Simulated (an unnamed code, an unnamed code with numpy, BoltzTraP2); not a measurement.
## CsTlI2 (invented, alpha-NaFeO2 type): Seebeck coefficient, 300 K against p-type doping, fitted and tested on a withheld row

System: CsTlI2 (invented, alpha-NaFeO2 type), 1 Cs, 1 Tl and 2 I in the cell, space group R-3m. Cell as run: a = 9.178, b = 9.178, c = 9.178 Å, angles 33.5, 33.5, 33.5°, 4 atoms. From the study “CsTlI2 (invented, alpha-NaFeO2 type): band edges, effective masses and transport”.

Method: DFT PBE, scalar-relativistic, plane waves, PAW (unnamed code). Settings shared by all rows: cutoff 420 eV. Semilocal functionals usually give gaps that are too small, and light masses that are too light along with them. Spin–orbit coupling is left out, which can shift and split bands of the heavier elements. The structure was built on a prototype and is not known to exist; its stability against other structures was not tested.

Boltzmann transport in rigid bands with a constant relaxation time, without phonon drag. Mean of the diagonal.

The table, with one value held back:

```
p-type doping (cm⁻³)  Seebeck coefficient, 300 K (μV/K)
            1.000e17                              956.5
            1.000e18                              758.1
            3.000e18                              663.4
            1.000e19                                  ?
            3.000e19                              465.3
            1.000e20                              362.4
            3.000e20                              269.9
            1.000e21                              171.6
```

**Question.** Fit the rows given and predict the Seebeck coefficient, 300 K at p-type doping = 1.000e19 cm⁻³.

**Law.** For a non-degenerate semiconductor the Seebeck coefficient moves by (k/e) ln 10 = 198 μV/K for each decade of carriers, a straight line in log10 n. Only rows with |S| over 200 μV/K (a picked bound, near the onset of degeneracy) and past any maximum of |S| are used. In symbols, S = c0 + c1 log10 n, with Seebeck coefficient, 300 K in μV/K.

**Fit.** Least squares on 6 rows: the means are 18.9052 for log10 n and 579.267 for the value; the sums about the means are Sxx = 8.62863 and Sxy = -1705.47. So c1 = Sxy/Sxx = -197.652 and c0 = 579.267 − c1 × 18.9052 = 4315.91.

```
p-type doping (cm⁻³)  log10 n  computed     fit  computed − fit
            1.000e17       17     956.5  955.83            0.67
            1.000e18       18     758.1  758.17           -0.07
            3.000e18   18.477     663.4  663.89           -0.49
            3.000e19   19.477     465.3  466.24           -0.94
            1.000e20       20     362.4  362.87           -0.47
            3.000e20   20.477     269.9  268.59            1.31
```

The slope is -198 μV/K a decade, 100 % of the non-degenerate 198.

**Prediction.** At p-type doping = 1.000e19 cm⁻³, log10 n = 19, so the law predicts 560.52 μV/K. The computed value is 559.7 μV/K, 0.82 below the prediction (0.1 % of it). The row lies between fitted rows, so this is an interpolation. The miss is about equal to the rms residual of the fit, 0.77.

Measured cost of this study's runs, whether or not they are used above (unnamed code, CsTlI2, 4 atoms, k-mesh 6×6×6, cutoff 420 eV), all on 2 threads of Intel Xeon Platinum 8488C (Sapphire Rapids), shared host:

| run | level | dense mesh | runs | wall time |
| --- | --- | --- | --- | --- |
| SCF | PBE | – | 1 | 3.7 s |
| cell relaxation | PBE | – | 2 | 9 to 27 s each |
| SCF | PBE, spin-orbit | – | 1 | 30 s |
| SCF, dense-mesh levels and bands, from a saved state | PBE | 18×18×18 | 1 | 52 s |
| SCF and states at listed k-points, from a saved state | PBE | – | 3 | 6.9 to 21 s each |

[Launcher and loader lines and one remark on files are left out of these logs.]

[Logs are printed without paths, hosts, clocks, repeated set-up lines and the standing remarks that a program may print on its own settings, such as how far it seeks lower states.]

[Hosts, paths, dates, database ids (printed as entryN), source tags and the programs' standing remarks are cut or masked in the printed files.]
